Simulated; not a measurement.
Computed results, one entry a study.

K2RbRh, from a guessed structure to a relaxed one. The structure is tetragonal, space group P4/mbm (No. 127). Conventional cell: a = 7.856 Å, b = 7.856 Å, c = 5.464 Å, α = 90.00°, β = 90.00°, γ = 90.00°. Nearest to Rh lie 4 K at 3.30 Å and 4 Rb at 3.93 Å. Rb has 4 Rh at 3.93 Å and 8 K at 4.00 Å nearest. Nearest to K lie 2 Rh at 3.30 Å and 1 K at 3.70 Å and 4 Rb at 4.00 Å. Farther neighbours are not listed. The calculation used DFT, PBE, plane-wave PAW, files of the set soft_1, scalar-relativistic, no spin, cell and ions relaxed at zero pressure; PAW set soft_1 (and 1 further level or step), with cutoff 420 eV, 4×4×5 k-mesh, Fermi-Dirac occupations, smearing width 0.05 eV, PAW set soft 1 in one of its runs. The space group, relaxed is P4/mbm, the conventional cell is a = 7.856, b = 7.856, c = 5.464 Å; α = 90.0°, β = 90.0°, γ = 90.0° and the volume per atom is 42.15 Å³ (guess 40.26). It took 2 runs, 33 s in all on 4 threads of Arm Neoverse V2, shared host (the runs of this entry). K2RbRh relaxes to P4/mbm with a = 7.856, b = 7.856 and c = 5.464 Å. The guessed volume was 4 % too small. Bands cross the Fermi level, so it is a metal or semimetal at this level. The runs have no spin, and magnetism wasn't tested.

```xyz
8
Lattice="7.8562 0.0000 0.0000 0.0000 7.8562 0.0000 0.0000 0.0000 5.4638" Properties=species:S:1:pos:R:3 pbc="T T T"
Rh    0.0000    3.9281    0.0000
Rh    3.9281    0.0000    0.0000
Rb    0.0000    0.0000    0.0000
Rb    3.9281    3.9281    0.0000
K     2.6186    1.3095    2.7319
K     5.2376    6.5467    2.7319
K     6.5467    2.6186    2.7319
K     1.3095    5.2376    2.7319
```

[Logs are printed without paths, hosts, clocks, repeated set-up lines and the standing remarks that a program may print on its own settings, such as how far it seeks lower states.]

[Hosts, paths, dates, database ids (printed as entryN), source tags and the programs' standing remarks are cut or masked in the printed files.]
